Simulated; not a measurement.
# Zn in Cu(100), 2x2: scattering by a point defect, part 2 of 3

Aim: the resistance that Zn in Cu(100), 2x2 adds to the host.

unnamed code; plane-wave DFT, PBE, PAW files; ballistic transport by layer matching (Landauer), zero bias; PAW set soft_1 (the session's first sound run).

So far, resistivity per at.% scaled from this dense plane, with the factor 3/4 for isotropic scattering (µΩ cm): step 3 (resistance at ideal sites) 0.555.

### Step 4. Relaxing the neighbours

The neighbours of the defect are let go while the lead's layers stay on their sites, since a lead must repeat to 0.01 Å.

This step: plane-wave DFT, PBE, PAW files; relaxation with the lead's layers held; PAW set soft_1.

input.yaml

```yaml
crystal:
  lattice:
    - [5.1123254594, 0.0, 0.0]
    - [0.0, 5.1123254594, 0.0]
    - [0.0, 0.0, 25.30472]
  atoms:
    - { symbol: Cu, position: [0.0, 0.0, 0.0357142857] }
    - { symbol: Cu, position: [0.0, 0.5, 0.0357142857] }
    - { symbol: Cu, position: [0.5, 0.0, 0.0357142857] }
    - { symbol: Cu, position: [0.5, 0.5, 0.0357142857] }
    - { symbol: Cu, position: [0.25, 0.25, 0.1071428571] }
    - { symbol: Cu, position: [0.25, 0.75, 0.1071428571] }
    - { symbol: Cu, position: [0.75, 0.25, 0.1071428571] }
    - { symbol: Cu, position: [0.75, 0.75, 0.1071428571] }
    - { symbol: Cu, position: [0.0, 0.0, 0.1785714286] }
    - { symbol: Cu, position: [0.0, 0.5, 0.1785714286] }
    - { symbol: Cu, position: [0.5, 0.0, 0.1785714286] }
    - { symbol: Cu, position: [0.5, 0.5, 0.1785714286] }
    - { symbol: Cu, position: [0.25, 0.25, 0.25] }
    - { symbol: Cu, position: [0.25, 0.75, 0.25] }
    - { symbol: Cu, position: [0.75, 0.25, 0.25] }
    - { symbol: Cu, position: [0.75, 0.75, 0.25] }
    - { symbol: Cu, position: [0.0, 0.0, 0.3214285714] }
    - { symbol: Cu, position: [0.0, 0.5, 0.3214285714] }
    - { symbol: Cu, position: [0.5, 0.0, 0.3214285714] }
    - { symbol: Cu, position: [0.5, 0.5, 0.3214285714] }
    - { symbol: Cu, position: [0.25, 0.25, 0.3928571429] }
    - { symbol: Cu, position: [0.25, 0.75, 0.3928571429] }
    - { symbol: Cu, position: [0.75, 0.25, 0.3928571429] }
    - { symbol: Cu, position: [0.75, 0.75, 0.3928571429] }
    - { symbol: Cu, position: [0.0, 0.0, 0.4642857143] }
    - { symbol: Cu, position: [0.0, 0.5, 0.4642857143] }
    - { symbol: Cu, position: [0.5, 0.0, 0.4642857143] }
    - { symbol: Cu, position: [0.5, 0.5, 0.4642857143] }
    - { symbol: Zn, position: [0.25, 0.25, 0.5357142857] }
    - { symbol: Cu, position: [0.25, 0.75, 0.5357142857] }
    - { symbol: Cu, position: [0.75, 0.25, 0.5357142857] }
    - { symbol: Cu, position: [0.75, 0.75, 0.5357142857] }
    - { symbol: Cu, position: [0.0, 0.0, 0.6071428571] }
    - { symbol: Cu, position: [0.0, 0.5, 0.6071428571] }
    - { symbol: Cu, position: [0.5, 0.0, 0.6071428571] }
    - { symbol: Cu, position: [0.5, 0.5, 0.6071428571] }
    - { symbol: Cu, position: [0.25, 0.25, 0.6785714286] }
    - { symbol: Cu, position: [0.25, 0.75, 0.6785714286] }
    - { symbol: Cu, position: [0.75, 0.25, 0.6785714286] }
    - { symbol: Cu, position: [0.75, 0.75, 0.6785714286] }
    - { symbol: Cu, position: [0.0, 0.0, 0.75] }
    - { symbol: Cu, position: [0.0, 0.5, 0.75] }
    - { symbol: Cu, position: [0.5, 0.0, 0.75] }
    - { symbol: Cu, position: [0.5, 0.5, 0.75] }
    - { symbol: Cu, position: [0.25, 0.25, 0.8214285714] }
    - { symbol: Cu, position: [0.25, 0.75, 0.8214285714] }
    - { symbol: Cu, position: [0.75, 0.25, 0.8214285714] }
    - { symbol: Cu, position: [0.75, 0.75, 0.8214285714] }
    - { symbol: Cu, position: [0.0, 0.0, 0.8928571429] }
    - { symbol: Cu, position: [0.0, 0.5, 0.8928571429] }
    - { symbol: Cu, position: [0.5, 0.0, 0.8928571429] }
    - { symbol: Cu, position: [0.5, 0.5, 0.8928571429] }
    - { symbol: Cu, position: [0.25, 0.25, 0.9642857143] }
    - { symbol: Cu, position: [0.25, 0.75, 0.9642857143] }
    - { symbol: Cu, position: [0.75, 0.25, 0.9642857143] }
    - { symbol: Cu, position: [0.75, 0.75, 0.9642857143] }
kpoints:
  mp_grid: { grid: [4, 4, 1] }
hamiltonian:
  xc: pbe
  pseudopotentials: { kind: paw, paw: { folder: soft_1 } }
scf:
  occupations: { method: fermi_dirac, width: 0.1 }
relax:
  f_tol: 0.03
  max_steps: 40
  constraints:
    - { sites: [0, 1, 2, 3, 4, 5, 6, 7, 8, 9, 10, 11, 12, 13, 14, 15, 40, 41, 42, 43, 44, 45, 46, 47, 48, 49, 50, 51, 52, 53, 54, 55] }
```

Launch:

```bash
$ dft run input.yaml --threads 4 --pin off --max-ram 15360MiB --backend cpu --events-out ev --progress --plain --runs-dir out
```

Numbers of over 12 decimals in the logs are rounded to 6 here.

The program printed:

```text
Warning: crystal.symmetry: narrowed to the stabiliser of the relax constraints — unitary ops 16 → 8; lowered at sites 16, 17, 18, 19, 40, 41, 42, 43 (the operations that carried what is held of a site onto what its image site leaves free; the constrained walk keeps no symmetry that its constraints do not admit)
[...]
Crystal: 56 atoms, lattice volume = 661.361 Å³
Basis set: ecut = 420 eV, 12885 PW (Γ), exchange–correlation on 72×72×360 points (8 copies of the dense FFT grid, shifted against one another)
Bands: 635, of which v1, the nominal top of the filled ones, is band 529 counted from 1 (528 counted from 0)
Symmetry: 8 space group operations
k-points: 6 of 16
[...]
SCF iter   1: F=—  HF=-367764.284569 eV  |F-HF|=—  |Δ(HF+E_count)|=         —  Δρ=2.92e-1  dr2=1.20e3  ethr=3.10e-3  ⟨swp⟩=5.0  Hψ=13494  notcnv=0  defer=22
[...]
SCF iter  14: F=-367704.149754 eV  HF=-367704.149758 eV  |F-HF|=3.55e-6  |Δ(HF+E_count)|=   1.08e-6  Δρ=1.72e-5  dr2=3.79e-6  ethr=2.13e-9  ⟨swp⟩=2.0  Hψ=7031  notcnv=0
SCF 1 converged in 14 iterations: F = -367704.149754 eV  dr2 = 3.79e-6
[...]
relax step   1: F+E_penalty+E_count = -367704.14975415 eV  Δ(F+E_penalty+E_count) = +0.000e0 eV  max|allowed force component| = 9.195e-2 eV/Å  Δτ_max = 0.0000 Å  (14 SCF iters, dr2 threshold 2.25e-5 eV, accepted)
[...]
iter 1 solved again at ethr=2.08e-7 eV; its pass at ethr=3.10e-3 eV (dr2=2.20e-3 eV) is discarded
[...]
SCF iter   8: F=-367704.155371 eV  HF=-367704.155371 eV  |F-HF|=3.49e-8  |Δ(HF+E_count)|=   2.91e-8  Δρ=1.55e-6  dr2=3.95e-8  ethr=9.46e-12  ⟨swp⟩=1.8  Hψ=9858  notcnv=0
SCF 2 converged in 8 iterations: F = -367704.155371 eV  dr2 = 3.95e-8
relax step   2: F+E_penalty+E_count = -367704.15537081 eV  Δ(F+E_penalty+E_count) = -5.617e-3 eV  max|allowed force component| = 5.566e-2 eV/Å  Δτ_max = 0.0089 Å  (8 SCF iters, accepted)
SCF iter   1: F=—  HF=-367704.160389 eV  |F-HF|=—  |Δ(HF+E_count)|=         —  Δρ=1.26e-3  dr2=5.14e-3  ethr=4.99e-6  ⟨swp⟩=4.8  Hψ=8215  notcnv=0  defer=471
[...]
SCF iter   9: F=-367704.158743 eV  HF=-367704.158743 eV  |F-HF|=8.08e-8  |Δ(HF+E_count)|=   1.12e-8  Δρ=7.06e-7  dr2=8.12e-8  ethr=9.46e-12  ⟨swp⟩=2.0  Hψ=9040  notcnv=0
SCF 3 converged in 9 iterations: F = -367704.158743 eV  dr2 = 8.12e-8
relax step   3: F+E_penalty+E_count = -367704.15874307 eV  Δ(F+E_penalty+E_count) = -3.372e-3 eV  max|allowed force component| = 4.176e-3 eV/Å  Δτ_max = 0.0137 Å  (9 SCF iters, accepted)
SCF converged after 9 iterations
Free energy (F): -367704.158743 eV
[...]
Internal energy: -367703.409534 eV  (E = F + TS)
E sigma→0 (E₀):  -367703.784139 eV
Entropy (-TS):   -0.749209 eV (-13.379 meV/atom)
Fermi energy:    16.368375 eV
[...]
--- Forces (eV/Å), atoms counted from 1 ---
  atom   1  Cu    -0.00082264    -0.00082264    -0.00006653
  atom   2  Cu    -0.00082264     0.00082264    -0.00006653
  atom   3  Cu     0.00082264    -0.00082264    -0.00006653
  atom   4  Cu     0.00082264     0.00082264    -0.00006653
  atom   5  Cu    -0.00000000     0.00000000    -0.00216649
  atom   6  Cu     0.00000000     0.00000000     0.00220796
  atom   7  Cu     0.00000000     0.00000000     0.00220796
  atom   8  Cu    -0.00000000     0.00000000     0.00035023
  atom   9  Cu     0.00014428     0.00014428     0.00049028
  atom  10  Cu     0.00014428    -0.00014428     0.00049028
  atom  11  Cu    -0.00014428     0.00014428     0.00049028
  atom  12  Cu    -0.00014428    -0.00014428     0.00049028
  atom  13  Cu     0.00000000     0.00000000    -0.03444215
  atom  14  Cu     0.00000000     0.00000000    -0.02207046
  atom  15  Cu     0.00000000     0.00000000    -0.02207046
  atom  16  Cu     0.00000000     0.00000000    -0.03107911
  atom  17  Cu     0.00049245     0.00049245     0.00001602
  atom  18  Cu     0.00049245    -0.00049245     0.00001602
  atom  19  Cu    -0.00049245     0.00049245     0.00001602
  atom  20  Cu    -0.00049245    -0.00049245     0.00001602
  atom  21  Cu     0.00000000     0.00000000     0.00065346
  atom  22  Cu     0.00000000     0.00000000     0.00060635
  atom  23  Cu     0.00000000     0.00000000     0.00060635
  atom  24  Cu     0.00000000     0.00000000    -0.00417648
  atom  25  Cu     0.00003630     0.00003630     0.00003293
  atom  26  Cu     0.00003630    -0.00003630     0.00003293
  atom  27  Cu    -0.00003630     0.00003630     0.00003293
  atom  28  Cu    -0.00003630    -0.00003630     0.00003293
  atom  29  Zn     0.00000000     0.00000000    -0.00009661
  atom  30  Cu     0.00000000     0.00000000     0.00005951
  atom  31  Cu    -0.00000000     0.00000000     0.00005951
  atom  32  Cu    -0.00000000     0.00000000     0.00012771
  atom  33  Cu     0.00011847     0.00011847     0.00006032
  atom  34  Cu     0.00011847    -0.00011847     0.00006032
  atom  35  Cu    -0.00011847     0.00011847     0.00006032
  atom  36  Cu    -0.00011847    -0.00011847     0.00006032
  atom  37  Cu     0.00000000     0.00000000    -0.00024285
  atom  38  Cu     0.00000000     0.00000000    -0.00083459
  atom  39  Cu    -0.00000000     0.00000000    -0.00083459
  atom  40  Cu    -0.00000000     0.00000000     0.00331417
[...]
atom  45  Cu     0.00000000     0.00000000     0.00297841
  atom  46  Cu     0.00000000     0.00000000    -0.00692227
  atom  47  Cu     0.00000000     0.00000000    -0.00692227
  atom  48  Cu     0.00000000     0.00000000     0.00456620
  atom  49  Cu     0.00015924     0.00015924    -0.00178065
  atom  50  Cu     0.00015924    -0.00015924    -0.00178065
  atom  51  Cu    -0.00015924     0.00015924    -0.00178065
  atom  52  Cu    -0.00015924    -0.00015924    -0.00178065
  atom  53  Cu     0.00000000     0.00000000     0.00222207
  atom  54  Cu     0.00000000     0.00000000    -0.00215663
  atom  55  Cu     0.00000000     0.00000000    -0.00215663
  atom  56  Cu     0.00000000     0.00000000    -0.00032814
  max |Σ_I F_I| component: 2.93e-5 eV/Å
--- Relaxed structure (3 steps of the walk, 3 accepted, 0 SCFs on fresh bases) ---
  F+E_penalty+E_count = -367704.15874307 eV   max|allowed force component| = 4.176e-3 eV/Å
  atoms:
    - { symbol: Cu, position: [0.0, 0.0, 0.035714] }
    - { symbol: Cu, position: [0.0, 0.500000, 0.035714] }
    - { symbol: Cu, position: [0.500000, 0.0, 0.035714] }
    - { symbol: Cu, position: [0.500000, 0.500000, 0.035714] }
    - { symbol: Cu, position: [0.250000, 0.250000, 0.107143] }
    - { symbol: Cu, position: [0.250000, 0.750000, 0.107143] }
    - { symbol: Cu, position: [0.750000, 0.250000, 0.107143] }
    - { symbol: Cu, position: [0.750000, 0.750000, 0.107143] }
    - { symbol: Cu, position: [0.0, 0.0, 0.178571] }
    - { symbol: Cu, position: [0.0, 0.500000, 0.178571] }
    - { symbol: Cu, position: [0.500000, 0.0, 0.178571] }
    - { symbol: Cu, position: [0.500000, 0.500000, 0.178571] }
    - { symbol: Cu, position: [0.250000, 0.250000, 0.250000] }
    - { symbol: Cu, position: [0.250000, 0.750000, 0.250000] }
    - { symbol: Cu, position: [0.750000, 0.250000, 0.250000] }
    - { symbol: Cu, position: [0.750000, 0.750000, 0.250000] }
    - { symbol: Cu, position: [8.846461394612504e-5, 8.846461394612503e-5, 0.321118] }
    - { symbol: Cu, position: [8.846461394612503e-5, 0.499912, 0.321118] }
    - { symbol: Cu, position: [0.499912, 8.846461394612504e-5, 0.321118] }
    - { symbol: Cu, position: [0.499912, 0.499912, 0.321118] }
    - { symbol: Cu, position: [0.250000, 0.250000, 0.392187] }
    - { symbol: Cu, position: [0.250000, 0.750000, 0.392333] }
    - { symbol: Cu, position: [0.750000, 0.250000, 0.392333] }
    - { symbol: Cu, position: [0.750000, 0.750000, 0.392031] }
    - { symbol: Cu, position: [-0.000846986, -0.000846986, 0.463429] }
    - { symbol: Cu, position: [-0.000846986, 0.500847, 0.463429] }
    - { symbol: Cu, position: [0.500847, -0.000846986, 0.463429] }
    - { symbol: Cu, position: [0.500847, 0.500847, 0.463429] }
    - { symbol: Zn, position: [0.250000, 0.250000, 0.535563] }
    - { symbol: Cu, position: [0.250000, 0.750000, 0.535564] }
    - { symbol: Cu, position: [0.750000, 0.250000, 0.535564] }
    - { symbol: Cu, position: [0.750000, 0.750000, 0.535565] }
    - { symbol: Cu, position: [-0.000839136, -0.000839136, 0.607700] }
    - { symbol: Cu, position: [-0.000839136, 0.500839, 0.607700] }
    - { symbol: Cu, position: [0.500839, -0.000839136, 0.607700] }
    - { symbol: Cu, position: [0.500839, 0.500839, 0.607700] }
    - { symbol: Cu, position: [0.250000, 0.250000, 0.678956] }
    - { symbol: Cu, position: [0.250000, 0.750000, 0.678798] }
    - { symbol: Cu, position: [0.750000, 0.250000, 0.678798] }
    - { symbol: Cu, position: [0.750000, 0.750000, 0.679087] }
    - { symbol: Cu, position: [0.0, 0.0, 0.750000] }
[...]
- { symbol: Cu, position: [0.250000, 0.250000, 0.821429] }
    - { symbol: Cu, position: [0.250000, 0.750000, 0.821429] }
    - { symbol: Cu, position: [0.750000, 0.250000, 0.821429] }
    - { symbol: Cu, position: [0.750000, 0.750000, 0.821429] }
    - { symbol: Cu, position: [0.0, 0.0, 0.892857] }
    - { symbol: Cu, position: [0.0, 0.500000, 0.892857] }
    - { symbol: Cu, position: [0.500000, 0.0, 0.892857] }
    - { symbol: Cu, position: [0.500000, 0.500000, 0.892857] }
    - { symbol: Cu, position: [0.250000, 0.250000, 0.964286] }
    - { symbol: Cu, position: [0.250000, 0.750000, 0.964286] }
    - { symbol: Cu, position: [0.750000, 0.250000, 0.964286] }
    - { symbol: Cu, position: [0.750000, 0.750000, 0.964286] }
```

Run time: 3.1 min. Hardware: 4 threads of Intel Xeon Platinum 8375C at 2.90GHz (Ice Lake), shared host; peak memory 6.7 GiB.

Step by step:

| step | energy less that of the first step (eV) | largest force component (eV/Å) |
| --- | --- | --- |
| 1 | 0.0000 | 0.0919 |
| 2 | -0.0056 | 0.0557 |
| 3 | -0.0090 | 0.0042 |

The atoms that moved most (Å):

| atom | dx | dy | dz | length |
| --- | --- | --- | --- | --- |
| Cu25 | -0.004 | -0.004 | -0.022 | 0.023 |
| Cu26 | -0.004 | 0.004 | -0.022 | 0.023 |
| Cu27 | 0.004 | -0.004 | -0.022 | 0.023 |
| Cu28 | 0.004 | 0.004 | -0.022 | 0.023 |
| Cu24 | 0.000 | 0.000 | -0.021 | 0.021 |
| Cu21 | 0.000 | 0.000 | -0.017 | 0.017 |
| Cu33 | -0.004 | -0.004 | 0.014 | 0.015 |
| Cu34 | -0.004 | 0.004 | 0.014 | 0.015 |

Numbers from this step:

| Item | Value |
| --- | --- |
| free energy | -367704.1587 eV |
| energy at zero smearing | -367703.7841 eV |

The largest force component on a free atom ends at 0.0042 eV/Å, under the tolerance of 0.03, after 3 steps.

(Part 2 of 3 ends here.)

[Logs are printed without paths, hosts, clocks, repeated set-up lines and the standing remarks that a program may print on its own settings, such as how far it seeks lower states.]

[Hosts, paths, dates, database ids (printed as entryN), source tags and the programs' standing remarks are cut or masked in the printed files.]
